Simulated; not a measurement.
# From PBEsol to G0W0: Sb (honeycomb bilayer)

Aim: the quasiparticle gap of Sb (honeycomb bilayer), starting from PBEsol.

Program: an electronic-structure code. Level of theory: PBEsol, then G0W0 on it, plane waves, PAW. Results are calculated unless marked as measured.

Report form: the programs' logs are mostly left out.

**1. The starting structure**

The cell holds 4 atoms: 4 Sb. Its edges and angles: a = 4.120 Å, b = 4.120 Å, c = 40.400 Å, α = 90.0°, β = 90.0°, γ = 120.0°. Regions: layer 1 (Sb-hc), 2 atoms (2 Sb); layer 2 (Sb-hc), 2 atoms (2 Sb). Vacuum lies along c.

The start is a generated structure, not a measured one. At the settings of the band run the largest force is still 0.07 eV/Å. Spin-orbit coupling is left out unless a step names it. The Coulomb interaction is cut off across the vacuum.

**2. Relaxation**

Gaps follow bond lengths, so the structure is brought to rest first.

This step: DFT, PBEsol-D3(BJ), plane waves, PAW; PAW set soft_1.

input.yaml reads:

```yaml
crystal:
  lattice:
    - [4.12, 0.0, 0.0]
    - [-2.06, 3.5680246636, 0.0]
    - [0.0, 0.0, 40.4]
  atoms:
    - { symbol: Sb, position: [0.3333333333, 0.6666666667, 0.4591584159] }
    - { symbol: Sb, position: [0.6666666667, 0.3333333333, 0.4185643565] }
    - { symbol: Sb, position: [0.6666666667, 0.3333333333, 0.5814356435] }
    - { symbol: Sb, position: [0.3333333333, 0.6666666667, 0.5408415841] }
  periodic: [true, true, false]
kpoints:
  mp_grid: { grid: [6, 6, 1] }
hamiltonian:
  xc: pbesol
  dispersion: d3bj
  pseudopotentials: { kind: paw, paw: { folder: soft_1 }, xc_functional: pbe }
scf:
  occupations: { method: fermi_dirac, width: 0.02 }
relax:
  f_tol: 0.01
  max_steps: 100
  cell: {}
```

Started as:

```
> dft run input.yaml --threads 4 --pin off --max-ram 17510MiB --backend cpu --events-out ev --progress --plain --runs-dir out
```

Wall time 16 s (4 threads of Arm Neoverse V2, shared host); peak memory 0.86 GiB; 62 s of CPU time.

Step by step:

| step | energy less that of the first step (eV) | largest force component (eV/Å) | volume (Å³) |
| --- | --- | --- | --- |
| 1 | 0.0000 | 0.7353 | 593.89 |
| 2 | -0.1021 | 0.5483 | 583.93 |
| 3 | -0.1333 | 0.0806 | 585.67 |
| 4 | -0.1596 | 0.0816 | 567.79 |
| 5 | -0.1636 | 0.0227 | 563.23 |
| 6 | -0.1641 | 0.0025 | 562.70 |
| 7* | -0.1633 | 0.0022 | 562.70 |

Relaxation steps marked * repeat the geometry before them on a plane-wave basis chosen anew for their cell, so energy and pressure can jump there.

Forces are held to the 12 operations that the run works with; a distortion that breaks them can't arise in this run.

| cell as run | before | after | change |
| --- | --- | --- | --- |
| a (Å) | 4.120 | 4.010 | -2.7 % |
| b (Å) | 4.120 | 4.010 | -2.7 % |

The atoms that moved most (Å, along periodic axes as changes of fractional coordinates times the final cell, across vacuum about the mean position):

| atom | dx | dy | dz | length |
| --- | --- | --- | --- | --- |
| Sb2 | 0.000 | 0.000 | -0.272 | 0.272 |
| Sb3 | 0.000 | 0.000 | 0.272 | 0.272 |
| Sb4 | 0.000 | 0.000 | 0.268 | 0.268 |
| Sb1 | 0.000 | 0.000 | -0.268 | 0.268 |

The relaxed structure:

```cif
data_structure
_symmetry_space_group_name_H-M 'P 1'
_symmetry_Int_Tables_number 1
_cell_length_a 4.0103
_cell_length_b 4.0103
_cell_length_c 40.4000
_cell_angle_alpha 90.000
_cell_angle_beta 90.000
_cell_angle_gamma 120.000
_cell_volume 562.70
loop_
_atom_site_label
_atom_site_type_symbol
_atom_site_fract_x
_atom_site_fract_y
_atom_site_fract_z
_atom_site_occupancy
Sb1 Sb 0.33333 0.66667 0.45252 1
Sb2 Sb 0.66667 0.33333 0.41184 1
Sb3 Sb 0.66667 0.33333 0.58816 1
Sb4 Sb 0.33333 0.66667 0.54748 1
```

**3. Bands along the symmetry lines**

The cheap functional maps the bands first; the places of the edges decide which points the dearer methods must see.

This step: DFT, PBEsol, plane waves, PAW; PAW set soft_1.

The cell differs from the one that the last finished run ended in (c 40.400 → 37.400 Å).

input.yaml reads:

```yaml
crystal:
  lattice:
    - [4.0103421423, 0.0, 0.0]
    - [-2.0051710711, 3.4730581731, 0.0]
    - [0.0, 0.0, 37.4]
  atoms:
    - { symbol: Sb, position: [0.3333333333, 0.6666666667, 0.4487071665] }
    - { symbol: Sb, position: [0.6666666667, 0.3333333333, 0.4047697972] }
    - { symbol: Sb, position: [0.6666666667, 0.3333333333, 0.5952302028] }
    - { symbol: Sb, position: [0.3333333333, 0.6666666667, 0.5512928335] }
  periodic: [true, true, false]
kpoints:
  mp_grid: { grid: [6, 6, 1] }
  band_path:
    path:
      - [0, 0, 0]
      - [0.5, 0, 0]
      - [0.3333333333333, 0.3333333333333, 0]
      - [0, 0, 0]
    npoints: 10
hamiltonian:
  xc: pbesol
  pseudopotentials: { kind: paw, paw: { folder: soft_1 }, xc_functional: pbe }
scf:
  occupations: { method: fermi_dirac, width: 0.02 }
  n_extra_bands: 5
output:
  eigenvalues: true
  forces: true
  stress: true
  write_density: true
  write_potential: true
  elf: true
  volumetric_format: npy
```

It took 7.5 s on 4 threads; peak memory 0.93 GiB; 29 s of CPU time.

This step gave:

```
filled bands                    : 30
gap                             : 0.7071 eV
valence top at                  : Γ
conduction bottom at            : k = (0.000, 0.333, 0.000)
least direct gap                : 1.236 eV
cell height                     : 37.40 Å
thickness between outer atoms   : 7.123 Å
ionisation potential (top face) : 4.658 eV
electron affinity (top face)    : 3.951 eV
```

The gap is indirect, with the least direct gap 0.53 eV higher.

Electronic bands along the path, in eV, zero at the top of the highest nominally filled band:

| point | band 27 | band 28 | band 29 | band 30 | band 31 | band 32 | band 33 | band 34 |
| --- | --- | --- | --- | --- | --- | --- | --- | --- |
| Γ | -0.07 | -0.07 | 0.00 | 0.00 | 1.56 | 2.05 | 2.70 | 2.70 |
| halfway | -1.37 | -1.13 | -1.05 | -0.30 | 0.93 | 1.45 | 3.15 | 3.33 |
| M | -2.18 | -1.79 | -1.71 | -1.52 | 1.23 | 1.60 | 1.69 | 2.80 |
| halfway | -2.68 | -2.28 | -2.10 | -1.48 | 1.34 | 2.06 | 2.54 | 2.63 |
| K | -2.67 | -2.23 | -2.04 | -1.68 | 0.80 | 1.38 | 2.87 | 2.93 |
| halfway | -2.17 | -2.07 | -1.30 | -0.28 | 1.70 | 2.37 | 2.43 | 2.83 |
| Γ | -0.07 | -0.07 | 0.00 | 0.00 | 1.56 | 2.05 | 2.70 | 2.70 |

ELF in the ca plane at fractional y = 0.333, with atoms of Sb within 0.2 Å of it. It is the smooth field of the valence electrons, not physical close to the nuclei.

Ten even steps from '0' (0.00) to '9' (0.85), each cell a mean:
```
00002478865556655431001345566555788642000000
00024799753334542110000123454333589974200000
00136899630023431000000012343101479985310000
00136999620013331000000001333100369986310000
00136899631123431000000012343111479985210000
00024789754345543210000123454334689864100000
00001467765556655431002455566555677531000000
00000123444556556663004666556554442100000000
00000000011344556774115775554421100000000000
00000000112345556774114775555432110000000000
00000124555566556653003666566555543210000000
```
Columns run along c (16.0 Å, from fractional 0.30 to 0.73 of the cell), rows up along a (4.0 Å). Atoms in or near the plane, at fractional coordinates: Sb at (0.40, 0.67), Sb at (0.60, 0.67).

Electrostatic potential energy in the ca plane at fractional y = 0.333, with atoms of Sb within 0.2 Å of it. With pseudopotentials it is smooth inside the atoms' cores, unlike the true potential.

Values in eV, 6 rows by 16 columns, each cell a mean:
```
  0   0  -2 -18 -20  -4  -2  -1  -1  -4 -16 -22  -3   0   0   0
  0   0  -4 -38 -40  -6  -1   0  -1  -3 -34 -42  -8   0   0   0
  0   0  -3 -34 -37  -5  -1   0  -1  -3 -31 -40  -6   0   0   0
  0   0  -1 -11 -13  -5  -2  -1  -2  -4 -10 -14  -2   0   0   0
  0   0   0  -2  -4  -9  -5  -1  -3  -9  -4  -2  -1   0   0   0
  0   0  -1  -3  -4  -8  -4  -1  -3  -8  -5  -3  -1   0   0   0
```
Columns run along c (16.0 Å, from fractional 0.30 to 0.73 of the cell; values clipped at the 3rd and 97th percentile), rows up along a (4.0 Å). Atoms in or near the plane, at fractional coordinates: Sb at (0.40, 0.67), Sb at (0.60, 0.67).

**4. G0W0 on the 6×6×1 mesh**

Now the one-shot GW correction: screening in the RPA, then the self-energy of the levels asked for. This step takes PAW set soft_1 files.

This step: G0W0 on PBEsol, plane waves, PAW; PAW set soft_1.

input.yaml, the sections that differ from step 3:

```yaml
kpoints:
  mp_grid: { grid: [6, 6, 1] }
scf:
  occupations: { method: fixed }
  convergence: { dr2_threshold: 1.0e-10 }
gw:
  n_empty_bands: 768
  ecut_chi: 75.0
  qp_bands: [v2, c2]
  qp_kpoints: band_edges
  screening: { model: contour_deformation }
# crystal, hamiltonian: as in step 3
# output: removed
```

It took 18 min on 4 threads; peak memory 11 GiB.

Numbers from this step:

| Quantity | Value |
| --- | --- |
| bands summed | 798 |
| plane waves in the screening matrix | 755 |
| q-points in the mesh | 36 |
| G0W0 gap on the mesh | 1.248 eV |
| k of the valence top | 0, 0, 0 |
| k of the conduction bottom | 0, 0.3333, 0 |
| starting gap on the mesh | 0.7072 eV |
| Z at the valence top | 0.7335 |
| Z at the conduction bottom | 0.7448 |
| least direct G0W0 gap on the computed points | 2.022 eV |

The gap on the mesh goes from 0.71 eV to 1.25 eV, a correction of +0.54 eV. Between the two edge states, bare exchange in place of the xc potential would open the gap by 4.04 eV, and correlation takes back 3.50 eV.

Limits: finite bands, cutoff and mesh; coarse mesh for a sheet; no spin-orbit coupling. v1 is the top filled band, c1 the lowest empty one. Levels before and after the correction, in eV, zero at the valence-band top of each column:

|  | conduction bottom | valence top |
| --- | --- | --- |
| Kohn-Sham | 0.71 | 0.00 |
| G0W0 | 1.25 | 0.00 |

|  | level | occupation | energy (eV) |
| --- | --- | --- | --- |
| Kohn-Sham | Γ v2-v1 | 2 | 0.000 |
| Kohn-Sham | Γ c1 | 0 | 1.565 |
| Kohn-Sham | Γ c2 | 0 | 2.050 |
| Kohn-Sham | (0 0.333 0) v2 | 2 | -1.410 |
| Kohn-Sham | (0 0.333 0) v1 | 2 | -0.735 |
| Kohn-Sham | (0 0.333 0) c1 | 0 | 0.707 |
| Kohn-Sham | (0 0.333 0) c2 | 0 | 1.426 |
| G0W0 | Γ v2-v1 | 2 | 0.000 |
| G0W0 | Γ c1 | 0 | 2.323 |
| G0W0 | Γ c2 | 0 | 2.842 |
| G0W0 | (0 0.333 0) v2 | 2 | -1.480 |
| G0W0 | (0 0.333 0) v1 | 2 | -0.774 |
| G0W0 | (0 0.333 0) c1 | 0 | 1.248 |
| G0W0 | (0 0.333 0) c2 | 0 | 2.006 |

The parts of the quasiparticle energy at the two band edges (eV; QP = start + Σx + Σc − Vxc):

| run | edge | start | Σx | Σc | Vxc | Z | QP |
| --- | --- | --- | --- | --- | --- | --- | --- |
| G0W0 | valence top | -4.66 | -14.99 | 0.53 | -14.16 | 0.73 | -4.96 |
| G0W0 | conduction bottom | -3.95 | -7.63 | -2.97 | -10.84 | 0.74 | -3.71 |

**5. What spin-orbit coupling does to the gap**

Spin-orbit coupling can split or shift the edges; a non-collinear run measures by how much.

This step: DFT, PBEsol with spin-orbit coupling, plane waves, PAW; PAW set soft_1.

input.yaml reads:

```yaml
crystal:
  lattice:
    - [4.0103421423, 0.0, 0.0]
    - [-2.0051710711, 3.4730581731, 0.0]
    - [0.0, 0.0, 37.4]
  atoms:
    - { symbol: Sb, position: [0.3333333333, 0.6666666667, 0.4487071665] }
    - { symbol: Sb, position: [0.6666666667, 0.3333333333, 0.4047697972] }
    - { symbol: Sb, position: [0.6666666667, 0.3333333333, 0.5952302028] }
    - { symbol: Sb, position: [0.3333333333, 0.6666666667, 0.5512928335] }
  periodic: [true, true, false]
kpoints:
  mp_grid: { grid: [6, 6, 1] }
  band_path:
    path:
      - [0.0, 0.0, 0.0]
      - [0.5, 0.0, 0.0]
      - [0.3333333333, 0.3333333333, 0.0]
      - [0.0, 0.3333333333, 0.0]
      - [0.25, 0.0, 0.0]
    npoints: 1
hamiltonian:
  xc: pbesol
  pseudopotentials: { kind: paw_fr, paw: { folder: soft_1 }, xc_functional: pbe }
scf:
  occupations: { method: fermi_dirac, width: 0.02 }
  n_extra_bands: 10
magnetization:
  noncollinear: true
  spin_orbit: true
output:
  eigenvalues: true
  forces: true
  stress: true
```

Wall time 27 s (4 threads); peak memory 2.5 GiB.

This step gave:

* gap: 0.4289 eV
* valence top at: Γ
* conduction bottom at: k = (0.000, 0.333, 0.000)
* least direct gap: 1.190 eV
* cell height: 37.40 Å
* thickness between outer atoms: 7.123 Å
* ionisation potential (top face): 4.374 eV
* electron affinity (top face): 3.945 eV

The gap stands −0.28 eV against PBEsol.

With spin-orbit coupling the PBEsol gap goes from 0.707 eV to 0.429 eV, a change of −0.278 eV, read at the same corners and edge points and on the mesh. Added to the G0W0 gap, 1.248 eV, it gives 0.970 eV.

**6. What came out**

```yaml
pbesol_gap: 0.71 eV, indirect
g0w0_gap_on_the_mesh: 1.25 eV, from k = Γ to k = (0.000, 0.333, 0.000)
with_the_spin_orbit_change: 0.97 eV
gw_settings: 6×6×1 mesh, 768 empty bands, screening to 75 eV, PAW set soft_1 files
known_limits: not at the basis limit; coarse mesh for a sheet
```

In words: The correction moves the gap on the mesh from 0.71 eV to 1.25 eV (+0.54 eV): the valence edge shifts by −0.30 eV and the conduction edge by +0.24 eV on the run's own scale; in a sheet such absolute shifts are far from their band limit. Z is 0.73 and 0.74 at the edges, as usual for well-defined quasiparticles. The GW step took 18 min, about 141 times the 7.5 s of the PBEsol step. The run is at finite bands, cutoff and mesh; with a second rung (340 bands and 41 eV gave 1.08 eV, 798 bands and 75 eV 1.25 eV), a line in one over the bands estimates the limit at 1.37 eV on this mesh. The mesh in the plane is coarse for a sheet; gap and any exciton binding can still move on denser ones.

[Paths, hosts, dates, memory and timing lines, banners, echoed tables and standing remarks are left out of the program output.]

[Logs are printed without paths, hosts, clocks, repeated set-up lines and the standing remarks that a program may print on its own settings, such as how far it seeks lower states.]

[Runs of the session that timed out or met a known fault of the program may be left out.]

[Cells called generated may have been cut or substituted from an entry of the Crystallography Open Database or the Materials Project.]

[Hosts, paths, dates, database ids (printed as entryN), source tags and the programs' standing remarks are cut or masked in the printed files.]
